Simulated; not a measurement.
**Si on Au(111): change of the work function**

Wanted: Δφ(θ) for Si/Au(111), starting from the fcc site.

Calculated with an electronic-structure code; plane-wave DFT, r2SCAN, built-in PAW, in the first sound run; inputs show where later runs differ.

Report form: the programs' logs are mostly left out.

### Step 1. The starting structure

The cell holds 4 atoms: 4 Au. Its edges and angles: a = 2.885 Å, b = 2.885 Å, c = 25.067 Å, α = 90.0°, β = 90.0°, γ = 60.0°. Vacuum lies along c.

### Step 2. The clean slab

The bare slab comes first, as the zero from which every change is counted. The two lowest layers are held at bulk places and the upper ones relax. The dipole correction removes the false field that a one-sided slab makes across the periodic vacuum, so each face gets a flat vacuum level of its own.

input.yaml reads:

```yaml
crystal:
  lattice:
    - [2.8849956672, 0.0, 0.0]
    - [1.4424978336, 2.4984795376, 0.0]
    - [0.0, 0.0, 25.0667672949]
  atoms:
    - { symbol: Au, position: [0.0, 0.0, 0.3590411118] }
    - { symbol: Au, position: [0.3333333333, 0.3333333333, 0.4530137039] }
    - { symbol: Au, position: [0.6666666667, 0.6666666667, 0.5469862961] }
    - { symbol: Au, position: [0.0, 0.0, 0.6409588882] }
kpoints:
  mp_grid: { grid: [12, 12, 1] }
hamiltonian:
  xc: r2scan
scf:
  occupations: { method: fermi_dirac, width: 0.1 }
  convergence: { dr2_threshold: 1.0e-08 }
efield:
  axis: 3
  dipole_correction: true
  ramp_position: 0.97
  ramp_width: 0.06
relax:
  f_tol: 0.02
  max_steps: 60
  constraints: [{ sites: [0, 1] }]
output:
  write_potential: true
  write_density: true
  volumetric_format: npy
```

On the command line:

```console
$ dft run input.yaml --threads 4 --pin off --max-ram 12288MiB --backend cpu --events-out ev --progress --plain --runs-dir out
```

It took 35 s on 4 threads of Arm Neoverse V1, shared host; peak memory 0.94 GiB; 2.3 min of CPU time.

The steps of the relaxation:

| step | energy less that of the first step (eV) | largest force component (eV/Å) |
| --- | --- | --- |
| 1 | 0.0000 | 0.2853 |
| 2 | -0.0093 | 0.1296 |
| 3 | -0.0136 | 0.0037 |

The run keeps the 6 symmetry operations that it works with, so distortions that break them were not tested.

The atoms that moved most (Å):

| atom | dx | dy | dz | length |
| --- | --- | --- | --- | --- |
| Au4 | 0.000 | 0.000 | 0.124 | 0.124 |
| Au3 | 0.000 | 0.000 | 0.034 | 0.034 |

Final coordinates:

```xyz
4
Lattice="2.8850 0.0000 0.0000 1.4425 2.4985 0.0000 0.0000 0.0000 25.0668" Properties=species:S:1:pos:R:3
Au    0.0000    0.0000    9.0000
Au    1.4425    0.8328   11.3556
Au    2.8850    1.6657   13.7450
Au    0.0000    0.0000   16.1906
```

Numbers from this step:

- energy at zero smearing: -52653.2284 eV
- work function, upper face: 5.143 eV
- work function, lower face: 5.098 eV
- dipole along the normal: -0.001780 e·Å
- step between the vacuum levels: 0.04467 eV

Running mean over 2.356 Å of the planar mean; the ramp of the sawtooth is left out. Electron's electrostatic potential energy less the Fermi level against z:

| z (Å) | electron's electrostatic potential energy less the Fermi level (eV) |
| --- | --- |
| 3.5 | 5.10 |
| 4.0 | 5.10 |
| 4.5 | 5.10 |
| 5.0 | 5.09 |
| 5.5 | 5.08 |
| 6.0 | 5.04 |
| 6.5 | 4.86 |
| 7.0 | 4.05 |
| 7.5 | 1.12 |
| 8.0 | -3.36 |
| 8.5 | -6.95 |
| 9.0 | -8.16 |
| 9.5 | -8.43 |
| 10.0 | -8.52 |
| 10.5 | -8.57 |
| 11.0 | -8.61 |
| 11.5 | -8.59 |
| 12.0 | -8.42 |
| 12.5 | -8.31 |
| 13.0 | -8.37 |
| 13.5 | -8.52 |
| 14.0 | -8.42 |
| 14.5 | -7.93 |
| 15.0 | -7.69 |
| 15.5 | -7.87 |
| 16.0 | -8.11 |
| 16.5 | -7.55 |
| 17.0 | -4.91 |
| 17.5 | -0.470 |
| 18.0 | 3.31 |
| 18.5 | 4.73 |
| 19.0 | 5.04 |
| 19.5 | 5.12 |
| 20.0 | 5.14 |
| 20.5 | 5.14 |
| 21.0 | 5.14 |
| 21.5 | 5.14 |
| 22.0 | 5.14 |

The relaxation took 3 steps and lowered the energy by 0.014 eV; the largest force on the free atoms ends at 0.0037 eV/Å.

The work function of the upper face is 5.14 eV.

### Step 3. The covered slab, k-mesh 6×6×1, coverage 0.25 ML

System of this step: Si/Au(111). The cell holds 17 atoms: 16 Au and 1 Si. Its edges and angles: a = 5.770 Å, b = 5.770 Å, c = 27.179 Å, α = 90.0°, β = 90.0°, γ = 60.0°. Vacuum lies along c.

The clean slab as it ended is repeated in the plane and the adsorbate is set on one face; the cell's size fixes the coverage, and the k-mesh shrinks with it to keep the sampling density about even. Adsorbate and upper layers relax, since the dipole depends on the height.

input.yaml reads:

```yaml
crystal:
  lattice:
    - [5.7699913344, 0.0, 0.0]
    - [2.8849956672, 4.9969590752, 0.0]
    - [0.0, 0.0, 27.1785518648]
  atoms:
    - { symbol: Au, position: [0.0, 0.0, 0.331143471] }
    - { symbol: Au, position: [0.1666666667, 0.1666666667, 0.4178143543] }
    - { symbol: Au, position: [0.3333333333, 0.3333333333, 0.5057298661] }
    - { symbol: Au, position: [0.0, 0.0, 0.5957134081] }
    - { symbol: Au, position: [0.0, 0.5, 0.331143471] }
    - { symbol: Au, position: [0.1666666667, 0.6666666667, 0.4178143543] }
    - { symbol: Au, position: [0.3333333333, 0.8333333333, 0.5057298661] }
    - { symbol: Au, position: [0.0, 0.5, 0.5957134081] }
    - { symbol: Au, position: [0.5, 0.0, 0.331143471] }
    - { symbol: Au, position: [0.6666666667, 0.1666666667, 0.4178143543] }
    - { symbol: Au, position: [0.8333333333, 0.3333333333, 0.5057298661] }
    - { symbol: Au, position: [0.5, 0.0, 0.5957134081] }
    - { symbol: Au, position: [0.5, 0.5, 0.331143471] }
    - { symbol: Au, position: [0.6666666667, 0.6666666667, 0.4178143543] }
    - { symbol: Au, position: [0.8333333333, 0.8333333333, 0.5057298661] }
    - { symbol: Au, position: [0.5, 0.5, 0.5957134081] }
    - { symbol: Si, position: [0.1666666667, 0.1666666667, 0.668856529] }
kpoints:
  mp_grid: { grid: [6, 6, 1] }
hamiltonian:
  xc: r2scan
scf:
  occupations: { method: fermi_dirac, width: 0.1 }
  convergence: { dr2_threshold: 1.0e-08 }
efield:
  axis: 3
  dipole_correction: true
  ramp_position: 0.97
  ramp_width: 0.06
relax:
  f_tol: 0.02
  max_steps: 60
  constraints: [{ sites: [0, 1, 4, 5, 8, 9, 12, 13] }]
output:
  bader: true
  dos: { projected: true, e_range: [-8, 4] }
  write_potential: true
  write_density: true
  volumetric_format: npy
  elf: true
```

The job ended after 6 min (4 threads; peak memory 5.5 GiB).

Relaxation path:

| step | energy less that of the first step (eV) | largest force component (eV/Å) |
| --- | --- | --- |
| 1 | 0.0000 | 1.9630 |
| 2 | -0.3184 | 0.5183 |
| 3 | -0.3326 | 0.1584 |
| 4 | -0.3355 | 0.0042 |

Forces are held to the 6 operations that the run works with; a distortion that breaks them can't arise in this run.

The atoms that moved most (Å):

| atom | dx | dy | dz | length |
| --- | --- | --- | --- | --- |
| Si17 | 0.000 | 0.000 | -0.251 | 0.251 |
| Au4 | -0.040 | -0.023 | 0.058 | 0.074 |
| Au8 | 0.000 | 0.046 | 0.058 | 0.074 |
| Au12 | 0.040 | -0.023 | 0.058 | 0.074 |
| Au16 | 0.000 | 0.000 | 0.043 | 0.043 |
| Au15 | 0.000 | 0.000 | 0.034 | 0.034 |
| Au7 | 0.000 | 0.000 | 0.014 | 0.014 |
| Au3 | 0.000 | 0.000 | 0.014 | 0.014 |

Final coordinates:

```cif
data_structure
_symmetry_space_group_name_H-M 'P 1'
_symmetry_Int_Tables_number 1
_cell_length_a 5.7700
_cell_length_b 5.7700
_cell_length_c 27.1786
_cell_angle_alpha 90.000
_cell_angle_beta 90.000
_cell_angle_gamma 60.000
_cell_volume 783.62
loop_
_atom_site_label
_atom_site_type_symbol
_atom_site_fract_x
_atom_site_fract_y
_atom_site_fract_z
_atom_site_occupancy
Au1 Au 0.00000 0.00000 0.33114 1
Au2 Au 0.16667 0.16667 0.41781 1
Au3 Au 0.33332 0.33332 0.50623 1
Au4 Au 0.99535 0.99535 0.59785 1
Au5 Au 0.00000 0.50000 0.33114 1
Au6 Au 0.16667 0.66667 0.41781 1
Au7 Au 0.33332 0.83335 0.50623 1
Au8 Au 0.99535 0.50929 0.59785 1
Au9 Au 0.50000 0.00000 0.33114 1
Au10 Au 0.66667 0.16667 0.41781 1
Au11 Au 0.83335 0.33332 0.50623 1
Au12 Au 0.50929 0.99535 0.59785 1
Au13 Au 0.50000 0.50000 0.33114 1
Au14 Au 0.66667 0.66667 0.41781 1
Au15 Au 0.83333 0.83333 0.50698 1
Au16 Au 0.50000 0.50000 0.59730 1
Si17 Si 0.16667 0.16667 0.65963 1
```

This step gave:

```yaml
energy_at_zero_smearing: -211251.4340 eV
work_function_upper_face: 5.040 eV
work_function_lower_face: 5.255 eV
dipole_along_the_normal: 0.03432 e·Å
step_between_the_vacuum_levels: -0.2154 eV
```

Running mean over 2.356 Å of the planar mean; the ramp of the sawtooth is left out. The electron's electrostatic potential energy less the Fermi level by z:

z (Å), electron's electrostatic potential energy less the Fermi level (eV) and a bar from the least value:
```
        4       5.25 ##############################
        5       5.25 ##############################
        6       5.20 ##############################
        7       4.20 ############################
        8      -3.21 ############
        9      -8.02 #
       10      -8.43 
       11      -8.56 
       12      -8.26 #
       13      -8.13 #
       14      -8.29 #
       15      -7.42 ##
       16      -8.40 
       17      -7.26 ###
       18       0.22 ###################
       19       3.21 ##########################
       20       4.82 #############################
       21       5.03 ##############################
       22       5.04 ##############################
       23       5.04 ##############################
       24       5.04 ##############################
```

The density of states has structure finer than the step of the table below, so its rows give means over 0.5 eV, whole bins alone (the curve runs from -8 to 1.98 eV). Peaks (eV: height): -5.35: 53.3, -4.81: 63.5, -4.69: 56.2, -4.42: 56.6, -4.33: 84.7, -3.25: 65.2, -2.41: 65.5.

The density of states by energy, zero at the Fermi level; means over each step:

energy (eV), density of states (states/eV a cell) and a bar:
```
     -7.5        3.9 
     -7.0       12.8 #######
     -6.5       26.7 #################
     -6.0       24.5 ################
     -5.5       27.3 ##################
     -5.0       35.3 ########################
     -4.5       43.0 ##############################
     -4.0       31.9 #####################
     -3.5       32.7 ######################
     -3.0       36.6 #########################
     -2.5       35.6 ########################
     -2.0       21.3 #############
     -1.5        6.4 ##
     -1.0        4.4 
     -0.5        5.5 #
      0.0        6.5 ##
      0.5        3.9 
      1.0        5.8 #
      1.5        5.3 #
```

Projected DOS per atom over height of the atomic layer and energy from the Fermi level. Layers: Au4 Au4 Au4 Au4 Si from below.

Ten even steps from '0' (0.07 states/eV) to '9' (2.99 states/eV), each cell a mean:
```
00002
00002
00002
00001
01003
00003
00001
00001
32211
99841
75560
94871
75671
95670
78780
57781
45560
45450
47650
14330
01100
00000
```
Columns: height of the atomic layer (Å) from 9 to 17.9 (not evenly spaced); rows upwards: energy from the Fermi level (eV) from -7.96 to 1.95.

ELF in the ca plane at fractional y = 0.167, with atoms of Au and Si within 0.2 Å of it. It is the smooth field of the valence electrons, not physical close to the nuclei.

Ten even steps from '0' (0.00) to '9' (0.98), each cell a mean:
```
43211222112344321233433456777653100000000000
43211222112344321233433333343321000000000000
32212344321233221123322211100000000000000000
22123565421222211122222110000000000000000000
21124676532111111112221100000000000000000000
22124566532122111112221100000000000000000000
22213455421222211122222210000000000000000000
33212232211233321223332222222110000000000000
43211122112344321233433344566532100000000000
33211233211233321223334567888864200000000000
22213455421222211122235657999986410000000000
21124566532122110111234346999987520000000000
21124676532111110011234247999997520000000000
22123555422122211112235446999987420000000000
32212344321233221122334667999875310000000000
```
Columns run along c (16.0 Å, from fractional 0.33 to 0.92 of the cell), rows up along a (5.8 Å). Atoms in or near the plane, at fractional coordinates: Au at (0.42, 0.17), Au at (0.42, 0.67), Si at (0.66, 0.17).

Valence density in the ca plane at fractional y = 0.167, with atoms of Au and Si within 0.2 Å of it. It is the smooth field of the valence electrons, not physical close to the nuclei.

Ten steps, logarithmic in the rise over the least value, from '0' (0 e/Å³) to '9' (13 e/Å³), each cell a mean:
```
54321222212355432235543221100000000000000000
54322222212355432235542110000000000000000000
43223455422234321223432100000000000000000000
22224788632222211122221000000000000000000000
21236899742112111112211000000000000000000000
22225899742122211112221000000000000000000000
33223677532233221123321100000000000000000000
54222343222345422234542110000000000000000000
54321222212355432235543211000000000000000000
44222343222345422234443222110000000000000000
32223677532233321122333322221000000000000000
22225899742122211112223212221000000000000000
21236899742112111111222211221000000000000000
22224788632222211112223222221000000000000000
43223455322234321123433222210000000000000000
```
Columns run along c (16.0 Å, from fractional 0.33 to 0.92 of the cell), rows up along a (5.8 Å). Atoms in or near the plane, at fractional coordinates: Au at (0.42, 0.17), Au at (0.42, 0.67), Si at (0.66, 0.17).

Electrostatic potential energy in the ca plane at fractional y = 0.167, with atoms of Au and Si within 0.2 Å of it. With pseudopotentials it is smooth inside the atoms' cores, unlike the true potential.

Ten even steps from '0' (-44 eV) to '9' (9 eV), each cell a mean:
```
46899888999754689875568888999999999999999999
46899888999754689875468999999999999999999999
78898645789877789987789999999999999999999999
89986100379988999998899999999999999999999999
99984000169999999999999999999999999999999999
99984000169999999999999999999999999999999999
88987312589888899988889999999999999999999999
57898877899865689986578999999999999999999999
46899988999754589875468999999999999999999999
57898877899865689986678878899999999999999999
88987312589888899998887533689999999999999999
99984000169999999999986100279999999999999999
99984000169999999999986000279999999999999999
89986100379988999999887301489999999999999999
77898645789877789987788766799999999999999999
```
Columns run along c (16.0 Å, from fractional 0.33 to 0.92 of the cell; values clipped at the 3rd and 97th percentile), rows up along a (5.8 Å). Atoms in or near the plane, at fractional coordinates: Au at (0.42, 0.17), Au at (0.42, 0.67), Si at (0.66, 0.17).

The relaxation took 4 steps and lowered the energy by 0.34 eV; the largest force on the free atoms ends at 0.0042 eV/Å.

By hand: a sheet of dipoles makes a step −p/(ε₀A) in the electron's potential. With e/ε₀ = 180.95 V·Å, p = 0.03432 e·Å and A = 28.83 Å², that is −180.95 × (0.03432) / 28.83 = -0.215 eV, and the two vacuum levels of the run differ by -0.215 eV.

The covered face has 5.04 eV, -0.10 eV against the clean one; the bare back face has moved by +0.16 eV, a measure of how thin the slab is.

### Step 4. The covered slab, k-mesh 6×6×1, coverage 0.5 ML

System of this step: Si/Au(111). The cell holds 18 atoms: 16 Au and 2 Si. Cell: a = 5.770 Å, b = 5.770 Å, c = 27.179 Å, α = 90.0°, β = 90.0°, γ = 60.0°. Vacuum lies along c.

Another coverage, to see how the dipoles act on each other as their distance changes.

input.yaml, as its differences from that of step 3:

```diff
@@ -23,2 +23,3 @@
     - { symbol: Si, position: [0.1666666667, 0.1666666667, 0.668856529] }
+    - { symbol: Si, position: [0.6666666667, 0.1666666667, 0.668856529] }
 kpoints:
@@ -45,2 +46 @@
   volumetric_format: npy
-  elf: true
```

It took 31 min on 4 threads; peak memory 6.6 GiB.

Step by step:

| step | energy less that of the first step (eV) | largest force component (eV/Å) |
| --- | --- | --- |
| 1 | 0.0000 | 0.7612 |
| 2 | -0.1220 | 0.8195 |
| 3 | -0.1925 | 0.1545 |
| 4 | -0.1985 | 0.0426 |
| 5 | -0.2045 | 0.0594 |
| 6 | -0.2088 | 0.1415 |
| 7 | -0.2184 | 0.0232 |
| 8 | -0.2315 | 0.0839 |
| 9 | -0.2742 | 0.1527 |
| 10 | -0.3362 | 0.2463 |
| 11 | -0.4314 | 0.2465 |
| 12 | -0.4906 | 0.0649 |
| 13 | -0.4953 | 0.0073 |

The run keeps the 4 symmetry operations that it works with, so distortions that break them were not tested.

The atoms that moved most (Å):

| atom | dx | dy | dz | length |
| --- | --- | --- | --- | --- |
| Au4 | 0.000 | -0.446 | 1.302 | 1.377 |
| Au12 | 0.000 | -0.446 | 1.302 | 1.377 |
| Si18 | 0.000 | 0.570 | 0.027 | 0.570 |
| Si17 | 0.000 | 0.570 | 0.027 | 0.570 |
| Au16 | 0.000 | 0.074 | -0.102 | 0.126 |
| Au8 | 0.000 | 0.074 | -0.102 | 0.126 |
| Au3 | 0.000 | -0.030 | 0.062 | 0.068 |
| Au11 | 0.000 | -0.030 | 0.062 | 0.068 |

The relaxed structure:

```xyz
18
Lattice="5.7700 0.0000 0.0000 2.8850 4.9970 0.0000 0.0000 0.0000 27.1786" Properties=species:S:1:pos:R:3
Au    0.0000    0.0000    9.0000
Au    1.4425    0.8328   11.3556
Au    2.8850    1.6358   13.8065
Au    0.0000   -0.4459   17.4929
Au    1.4425    2.4985    9.0000
Au    2.8850    3.3313   11.3556
Au    4.3275    4.1781   13.7760
Au    1.4425    2.5724   16.0886
Au    2.8850    0.0000    9.0000
Au    4.3275    0.8328   11.3556
Au    5.7700    1.6358   13.8065
Au    2.8850   -0.4459   17.4929
Au    4.3275    2.4985    9.0000
Au    5.7700    3.3313   11.3556
Au    7.2125    4.1781   13.7760
Au    4.3275    2.5724   16.0886
Si    1.4425    1.4025   18.2057
Si    4.3275    1.4025   18.2057
```

Numbers from this step:

```
energy at zero smearing        : -211890.0697 eV
work function, upper face      : 4.979 eV
work function, lower face      : 5.199 eV
dipole along the normal        : 0.03508 e·Å
step between the vacuum levels : -0.2202 eV
```

The density of states has structure finer than the step of the table below, so its rows give means over 0.5 eV, whole bins alone (the curve runs from -8 to 1.98 eV). Peaks (eV: height): -5.02: 48.6, -4.84: 71.4, -4.45: 54.4, -4.33: 53.0, -4.24: 49.9, -4.06: 58.3, -3.46: 50.8.

The density of states by energy, zero at the Fermi level; means over each step:

| energy (eV) | density of states (states/eV a cell) |
| --- | --- |
| -7.5 | 3.45 |
| -7.0 | 12.7 |
| -6.5 | 25.1 |
| -6.0 | 26.8 |
| -5.5 | 28.0 |
| -5.0 | 38.6 |
| -4.5 | 40.5 |
| -4.0 | 38.1 |
| -3.5 | 39.6 |
| -3.0 | 30.3 |
| -2.5 | 32.7 |
| -2.0 | 19.8 |
| -1.5 | 7.49 |
| -1.0 | 5.89 |
| -0.5 | 5.88 |
| 0.0 | 6.58 |
| 0.5 | 4.06 |
| 1.0 | 6.12 |
| 1.5 | 6.58 |

Projected DOS per atom over height of the atomic layer and energy from the Fermi level. Layers: Au4 Au4 Au4 Au2 Au2 Si2 from below.

Ten even steps from '0' (0.06 states/eV) to '9' (3.86 states/eV), each cell a mean:
```
000001
000001
000001
000000
000001
000002
000001
000001
221100
765100
554210
747560
535690
745580
656560
466660
234750
343530
363430
132210
010000
000000
```
Columns: height of the atomic layer (Å) from 9 to 18.2 (not evenly spaced); rows upwards: energy from the Fermi level (eV) from -7.96 to 1.95.

The relaxation took 13 steps and lowered the energy by 0.50 eV; the largest force on the free atoms ends at 0.0073 eV/Å.

The covered face has 4.98 eV, -0.16 eV against the clean one; the bare back face has moved by +0.10 eV, a measure of how thin the slab is.

### Step 5. Adsorbate added, k-mesh 12×12×1, coverage 1 ML

System of this step: Si/Au(111). The cell holds 5 atoms: 4 Au and 1 Si. Cell: a = 2.885 Å, b = 2.885 Å, c = 27.179 Å, α = 90.0°, β = 90.0°, γ = 60.0°. Vacuum lies along c.

input.yaml, the sections that differ from step 4:

```yaml
crystal:
  lattice:
    - [2.8849956672, 0.0, 0.0]
    - [1.4424978336, 2.4984795376, 0.0]
    - [0.0, 0.0, 27.1785518648]
  atoms:
    - { symbol: Au, position: [0.0, 0.0, 0.331143471] }
    - { symbol: Au, position: [0.3333333333, 0.3333333333, 0.4178143543] }
    - { symbol: Au, position: [0.6666666667, 0.6666666667, 0.5057298661] }
    - { symbol: Au, position: [0.0, 0.0, 0.5957134081] }
    - { symbol: Si, position: [0.3333333333, 0.3333333333, 0.668856529] }
kpoints:
  mp_grid: { grid: [12, 12, 1] }
relax:
  f_tol: 0.02
  max_steps: 60
  constraints: [{ sites: [0, 1] }]
output:
  bader: true
  write_potential: true
  write_density: true
  volumetric_format: npy
# hamiltonian, scf, efield: as in step 4
```

Run time: 51 s. Hardware: 4 threads; peak memory 1 GiB; 3.3 min of CPU time.

Relaxation path:

| step | energy less that of the first step (eV) | largest force component (eV/Å) |
| --- | --- | --- |
| 1 | 0.0000 | 0.5451 |
| 2 | -0.0249 | 0.1671 |
| 3 | -0.0296 | 0.0133 |

Forces are held to the 6 operations that the run works with; a distortion that breaks them can't arise in this run.

The atoms that moved most (Å):

| atom | dx | dy | dz | length |
| --- | --- | --- | --- | --- |
| Si5 | 0.000 | 0.000 | 0.137 | 0.137 |
| Au4 | 0.000 | 0.000 | 0.031 | 0.031 |
| Au3 | 0.000 | 0.000 | 0.028 | 0.028 |

Final coordinates:

```xyz
5
Lattice="2.8850 0.0000 0.0000 1.4425 2.4985 0.0000 0.0000 0.0000 27.1786" Properties=species:S:1:pos:R:3
Au    0.0000    0.0000    9.0000
Au    1.4425    0.8328   11.3556
Au    2.8850    1.6657   13.7727
Au    0.0000    0.0000   16.2212
Si    1.4425    0.8328   18.3155
```

The relaxation took 3 steps and lowered the energy by 0.030 eV; the largest force on the free atoms ends at 0.013 eV/Å.

The covered face has 4.81 eV, -0.33 eV against the clean one; the bare back face has moved by +0.06 eV, a measure of how thin the slab is.

(Part 1 of 2 ends here.)

[Logs are printed without paths, hosts, clocks, repeated set-up lines and the standing remarks that a program may print on its own settings, such as how far it seeks lower states.]

[Hosts, paths, dates, database ids (printed as entryN), source tags and the programs' standing remarks are cut or masked in the printed files.]

[Maps of the electrostatic potential energy from the program leave out the sawtooth potential of an applied field or a dipole correction, so their vacuum need not be flat; planar profiles and work functions include it.]

[The density of states shown here was stored with 400 of the rows of the run's finer table, so its peaks can read low, often by over a quarter, or be missed, and its means over a window can be off by a tenth or more.]
